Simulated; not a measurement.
Entries from a set of simulations; values are calculated unless marked as measured.

```cif
data_kluses
_symmetry_space_group_name_H-M 'R3m:H'
_symmetry_Int_Tables_number 160
_cell_length_a 3.9854
_cell_length_b 3.9854
_cell_length_c 22.1852
_cell_angle_alpha 90.000
_cell_angle_beta 90.000
_cell_angle_gamma 120.000
_cell_volume 305.17
loop_
_atom_site_label
_atom_site_type_symbol
_atom_site_symmetry_multiplicity
_atom_site_Wyckoff_symbol
_atom_site_fract_x
_atom_site_fract_y
_atom_site_fract_z
_atom_site_occupancy
K1 K 3 a 0.00000 0.00000 0.00232 1
Lu1 Lu 3 a 0.33333 0.66667 0.16327 1
S1 S 3 a 0.66667 0.33333 0.09993 1
Se1 Se 3 a 0.00000 0.00000 0.23449 1
_calc_subject 'Lattice dynamics of KLuSeS (built on the sites of a database entry of KLuS2)'
_calc_method 'DFT PBEsol, scalar-relativistic, plane waves, PAW'
_calc_program 'unnamed code'
_calc_settings_of_one_run 'cutoff 420 eV, 9×9×9 k-mesh, fixed occupations'
_calc_cost '1 run, 9.7 min in all on 8 threads of Arm Neoverse V2, shared host (the runs of this entry)'
_calc_notes 'The structure was built from a prototype and need not be the compound’s stable phase. Spin-orbit coupling is left out, which can matter for the heavy elements here. The starting cell was built on a prototype and not taken from a measurement, so the phase need not exist. With the macroscopic field of the longitudinal modes the top of the zone-centre spectrum lies at 277 cm⁻¹, against 248 cm⁻¹ without it. Averaged over orientations, the strongest Raman line at 532 nm and 300 K is at 182 cm⁻¹, among the modes without the field; their longitudinal partners can be Raman active too. The tensors are the static, non-resonant ones, while 532 nm light (2.33 eV) lies above the computed gap. These are harmonic frequencies at zero temperature: anharmonic shifts, linewidths and thermal expansion are left out.'
_calc_space_group_within_0p01_a 'R3m'
_calc_volume_per_atom '25.4 Å³'
_calc_gap_on_the_k_mesh '1.86 eV'
_calc_highest_optical_mode_at_the_zone_centre_no_lo_to_term '248 cm⁻¹'
_calc_top_of_the_zone_centre_spectrum_with_the_field '277 cm⁻¹'
_calc_lowest_optical_zone_centre_mode '96.6 cm⁻¹'
_calc_mean_high_frequency_dielectric_constant '5.52'
_calc_mean_static_dielectric_constant '12.4'
_calc_largest_born_charge_third_of_the_trace '3.41 e'
_calc_imaginary_modes_at_gamma_the_only_wavevector_solved 'none'
```

[Logs are printed without paths, hosts, clocks, repeated set-up lines and the standing remarks that a program may print on its own settings, such as how far it seeks lower states.]

[Hosts, paths, dates, database ids (printed as entryN), source tags and the programs' standing remarks are cut or masked in the printed files.]
